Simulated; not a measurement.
# PbS (model cell, started as wurtzite), mode at q = (0.333, 0.333, 0) of 32.7i cm⁻¹, pattern of space group no. 176: energy from the parent against largest atomic shift, fitted and tested on a withheld row

System: PbS (model cell, started as wurtzite), mode at q = (0.333, 0.333, 0) of 32.7i cm⁻¹, pattern of space group no. 176, 6 Pb and 6 S in the cell. Cell as run: a = 5.933, b = 8.566, c = 8.566 Å, angles 60.0, 90.0, 90.0°, 12 atoms. From the study “PbS (model cell, started as wurtzite): following an unstable mode”.

Method: DFT PBEsol, scalar-relativistic, plane waves, PAW; PAW set soft_1. Settings shared by all rows: cutoff 420 eV. How so shallow a well moves with the k mesh was not tested. Each path keeps the symmetry of its pattern, so a lower phase may lie along a pattern not tried. Spin-orbit coupling is left out, which can matter for the heavy elements here. The starting cell was built on a prototype and not taken from a measurement, so the phase need not exist.

Results; the value marked ? is withheld:

```csv
largest atomic shift (Å),energy from the parent (meV/atom)
0,0.00
0.04,-0.09
0.08,-0.31
0.14,?
0.22,-0.43
0.32,3.47
0.45,19.42
```

**Question.** Choose a law, fit it, and give the withheld energy from the parent (largest atomic shift = 0.14 Å).

**Law.** Measured from the parent, where it is zero, the energy is expanded in even powers of the amplitude, as for a mode whose two signs are alike. In symbols, E = c2 u² + c4 u⁴ + c6 u⁶, with energy from the parent in meV/atom.

**Fit.** Least squares on 5 rows gives c2 = -52.9777, c4 = 964.194 and c6 = -1130.82.

```csv
largest atomic shift (Å),computed,fit,computed − fit
0.04,-0.09,-0.082,-0.008
0.08,-0.31,-0.300,-0.010
0.22,-0.43,-0.434,0.004
0.32,3.47,3.471,-0.001
0.45,19.42,19.420,0.000
```

The quadratic term is negative, so the parent is unstable along this mode; the fit's minimum lies at u = 0.17 Å, 0.753 meV/atom down.

**Prediction.** At largest atomic shift = 0.14 Å the law predicts -0.676 meV/atom. The computed value is -0.70 meV/atom, 0.024 below the prediction. The row lies between fitted rows, so this is an interpolation. The miss is 4 times the rms residual of the fit, 0.006.

Wall times in the study that this comes from, which may hold more runs than are used here (PBEsol, PbS, cutoff 420 eV), all on 4 threads of Intel Xeon Platinum 8488C (Sapphire Rapids), shared host:

| run | atoms | k-mesh | q-mesh | runs | wall time |
| --- | --- | --- | --- | --- | --- |
| SCF | 4 | 6×6×4 | – | 1 | 2.4 s |
| cell relaxation | 4 | 6×6×4 | – | 3 | 2.5 to 15 s each |
| DFPT phonons and Raman tensors | 4 | 6×6×4 | – | 1 | 4.5 min |
| DFPT phonons | 4 | 6×6×4 | 3×3×2 | 1 | 1.9 min |
| SCF | 12 | 4×3×3 | – | 7 | 3.2 to 3.6 s each |

[Logs are printed without paths, hosts, clocks, repeated set-up lines and the standing remarks that a program may print on its own settings, such as how far it seeks lower states.]

[Hosts, paths, dates, database ids (printed as entryN), source tags and the programs' standing remarks are cut or masked in the printed files.]
